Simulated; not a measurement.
# BeGe (built on the sites of a database entry of CaPb): phonons and vibrational spectra, part 2 of 2

Aim: the vibrations of BeGe (built on the sites of a database entry of CaPb), their spectra, and whether the structure is stable.

DFT PBE, scalar-relativistic, plane waves, norm-conserving pseudopotentials.

So far: The structure; Coarse relaxation; Bringing the structure to rest; Tight relaxation.

The structure was built from a prototype and need not be the compound's stable phase.

## (4) Tight relaxation (continued)

The steps of the relaxation:

| step | energy less that of the first step (eV) | largest force component (eV/Å) | pressure (GPa) | volume (Å³) |
| --- | --- | --- | --- | --- |
| 1 | 0.0000 | 0.0000 | 0.08 | 27.42 |
| 2 | 0.0001 | 0.0000 | 0.02 | 27.43 |
| 3 | -0.0006 | 0.0000 | 0.02 | 27.44 |
| 4 | -0.0006 | 0.0000 | 0.01 | 27.44 |
| 5 | -0.0006 | 0.0000 | 0.00 | 27.44 |
| 6* | -0.0006 | 0.0000 | 0.00 | 27.44 |

Relaxation steps marked * repeat the geometry before them on a plane-wave basis chosen anew for their cell, so energy and pressure can jump there. Relaxation step 2 was tried and not accepted.

Forces are held to the 16 operations that the run works with; a distortion that breaks them can't arise in this run.

| conventional cell, symmetrised | before | after | change |
| --- | --- | --- | --- |
| a (Å) | 2.786 | 2.793 | +0.3 % |
| b (Å) | 2.786 | 2.793 | +0.3 % |
| c (Å) | 3.532 | 3.517 | -0.4 % |
| volume (Å³/atom) | 13.71 | 13.72 | +0.1 % |

Final coordinates:

```cif
data_structure
_symmetry_space_group_name_H-M 'P 1'
_symmetry_Int_Tables_number 1
_cell_length_a 2.7935
_cell_length_b 2.7935
_cell_length_c 3.5167
_cell_angle_alpha 90.000
_cell_angle_beta 90.000
_cell_angle_gamma 90.000
_cell_volume 27.44
loop_
_atom_site_label
_atom_site_type_symbol
_atom_site_fract_x
_atom_site_fract_y
_atom_site_fract_z
_atom_site_occupancy
Be1 Be 0.00000 0.00000 0.00000 1
Ge2 Ge 0.50000 0.50000 0.50000 1
```

Numbers from this step:

* pressure: 3.50e-4 GPa
* volume per atom: 13.72 Å³

The forces vanish by symmetry and the pressure is 0.000 GPa, within the tolerances set. The cell now holds 13.72 Å³/atom.

## (5) Modes at Γ

The zone centre is the only wavevector solved here; it holds the modes that light can see, as far as symmetry allows. No field response is asked, since the mesh shows no gap.

File input.yaml:

```yaml
crystal:
  lattice:
    - [2.7934503562, 0.0, 0.0]
    - [0.0, 2.7934503562, 0.0]
    - [0.0, 0.0, 3.5166866879]
  atoms:
    - { symbol: Be, position: [0.0, 0.0, 0.0] }
    - { symbol: Ge, position: [0.5, 0.5, 0.5] }
kpoints:
  mp_grid: { grid: [16, 16, 12] }
hamiltonian:
  xc: pbe
  pseudopotentials: { kind: nc }
scf:
  occupations: { method: methfessel_paxton, width: 0.15 }
output:
  eigenvalues: true
phonons:
  method: dfpt
```

Command:

```sh
dft run input.yaml --threads 4 --pin off --max-ram 7168MiB --backend cpu --events-out ev --progress --plain --runs-dir out
```

Numbers of over 12 decimals in the logs are rounded to 6 here.

The log of the run:

```text
zone centre: on kpoints.mp_grid the ground state, and the responses unless they are solved on pairs of k-points, stand on 567 of the mesh's 3072 k-points, reduced under 8 symmetry operations, with k and −k counted as one. Each operation leaves every solved displacement unchanged or reverses it
[...]
Crystal: 2 atoms, lattice volume = 27.442 Å³
Basis set: ecut = 1800 eV, 4805 PW (Γ), exchange–correlation on 80×80×100 points (8 copies of the dense FFT grid, shifted against one another)
Bands: 13, of which v1, the nominal top of the filled ones, is band 9 counted from 1 (8 counted from 0)
Symmetry: 16 space group operations
k-points: 567 of 3072 (irreducible under 8 space group operations)
[...]
SCF iter   1: F=—  HF=-2821.000583 eV  |F-HF|=—  |Δ(HF+E_count)|=         —  Δρ=2.60e-2  dr2=2.55e-1  ethr=3.10e-3  ⟨swp⟩=6.0  Hψ=106605  notcnv=0  defer=199
[...]
SCF iter   8: F=-2820.906783 eV  HF=-2820.906783 eV  |F-HF|=0.00e0  |Δ(HF+E_count)|=  7.73e-12  S|Δr|=    0.00e0  Δρ=5.85e-8  dr2=2.67e-13  ethr=1.00e-12  ⟨swp⟩=11.9  Hψ=48895  notcnv=0
SCF 1 converged in 8 iterations: F = -2820.906783 eV  dr2 = 2.67e-13
DFPT response loops at Γ: preconditioner auto → Kerker (q_TF=auto, 2.543 Å⁻¹) (partly filled bands, converged f_vac=0.000); β = 1.00, the filter's whole step (`scf.mixing.beta` (0.50) is not read by the response loops under this deck's `scf.mixing.preconditioner`; to damp them name `kerker` or `kerker_dos`, under which they read `scf.mixing.beta`, and type it under 1.00, their step now; both keys bind the ground state too); Broyden in place of MSR1
SCF converged after 8 iterations
[...]
Free energy (F): -2820.906783 eV
[...]
Internal energy: -2820.907506 eV  (E = F + TS)
E sigma→0 (E₀):  -2820.906963 eV
Entropy (-TS):   0.000723 eV (0.362 meV/atom)
Fermi energy:    11.246833 eV
[...]
--- Band table (eV; the first three rows and the last of 567) ---
  k-point 0: bands = [... 5 lower, -13.4313, -1.8705, 8.8312, 12.3130, 14.8276, 14.8276, 19.1557, 20.1342, ... 4 higher]
  k-point 1: bands = [... 5 lower, -13.4316, -1.8048, 8.1112, 13.1672, 14.9112, 14.9112, 19.2324, 20.1758, ... 4 higher]
  k-point 2: bands = [... 5 lower, -13.4326, -1.6117, 6.8060, 14.8565, 15.1613, 15.1613, 19.4616, 20.3196, ... 4 higher]
  k-point 566: bands = [... 5 lower, -13.3704, 7.6593, 9.1982, 9.1982, 11.0369, 11.0369, 11.2296, 11.6523, ... 4 higher]
--- Phonons (Γ-DFPT): 4 representative perturbations + reference, on 567 of 3072 k-points (Σ response iterations 15) ---
  k mesh reduced under 8 symmetry operations, with k and −k counted as one. Each operation leaves every solved displacement unchanged or reverses it
  ASR residual: 6.582e-5 → 0.000e0 eV/Å²; symmetrization residual: 4.728e-6 eV/Å²
  ASR residual per site (eV/Å²): 5.20e-5 6.58e-5
  Γ frequencies (cm⁻¹): 0.00 0.00 0.00 20.91 20.91 293.02
  non-analytic LO–TO correction: not included (Born effective charges unavailable; polar crystals: no LO–TO splitting at Γ)
```

Wall time 2.2 min (4 threads of Arm Neoverse V2, shared host); peak memory 3.6 GiB.

Reading the cycles: dr2 is the Hartree energy of the density residual (eV), the measure of convergence; HF is the Harris–Foulkes estimate of the energy, which meets the free energy F at convergence.

Numbers from this step:

- sum-rule residual before enforcement: 6.58e-5 eV/Å²
- point group: 4/mmm
- highest optical mode at the zone centre (no LO-TO term): 293.0 cm⁻¹
- lowest optical zone-centre mode: 20.91 cm⁻¹

Patterns of degenerate modes are one choice out of their space. Modes at Γ, with each element's share of the kinetic energy:

| mode | frequency (cm⁻¹) | symmetry | Be % | Ge % |
| --- | --- | --- | --- | --- |
| 1 | 0.0 | acoustic | 11 | 89 |
| 2 | 0.0 | acoustic | 11 | 89 |
| 3 | 0.0 | acoustic | 11 | 89 |
| 4 | 20.9 | Eu | 89 | 11 |
| 5 | 20.9 | Eu | 89 | 11 |
| 6 | 293.0 | A2u | 89 | 11 |

Displacements in mode 5 (20.9 cm⁻¹), the largest set to 1:
```
Be1  1.00  0.00  0.00
Ge2 -0.12  0.00  0.00
```

Displacements in mode 6 (293.0 cm⁻¹), the largest set to 1:
```
Be1  0.00  0.00  1.00
Ge2  0.00  0.00 -0.12
```

Before it was imposed, the acoustic sum rule was missed by 6.6e-5 eV/Å². Small misses are needed for a sound result but don't prove that mesh and cutoff are converged. The lowest optical mode is real, 20.9 cm⁻¹.

## (6) Outcome

```yaml
space_group_after_relaxation_within_0p01_a: P4/mmm
volume_per_atom: 13.7 Å³
electronic_character: no gap on this mesh
highest_optical_mode_at_the_zone_centre_no_lo_to_term: 293 cm⁻¹
lowest_optical_zone_centre_mode: 20.9 cm⁻¹
imaginary_modes_at_gamma_the_only_wavevector_solved: none
```

The structure is stable against zone-centre distortions, since no mode there is imaginary; other wavevectors were not solved, so zone-boundary instabilities are untested. The optical modes at Γ span 21 to 293 cm⁻¹. No dispersion was computed. The highest mode in this list at Γ, 293.0 cm⁻¹, is mostly motion of Be (89 % of the kinetic energy). With no gap, or one that is small against the smearing, the frequencies hang on the k mesh and the smearing, most of all near Kohn anomalies. The starting cell was built on a prototype and not taken from a measurement, so the phase need not exist. These are harmonic frequencies at zero temperature: anharmonic shifts, linewidths and thermal expansion are left out.

[Logs are printed without paths, hosts, clocks, repeated set-up lines and the standing remarks that a program may print on its own settings, such as how far it seeks lower states.]

[Hosts, paths, dates, database ids (printed as entryN), source tags and the programs' standing remarks are cut or masked in the printed files.]
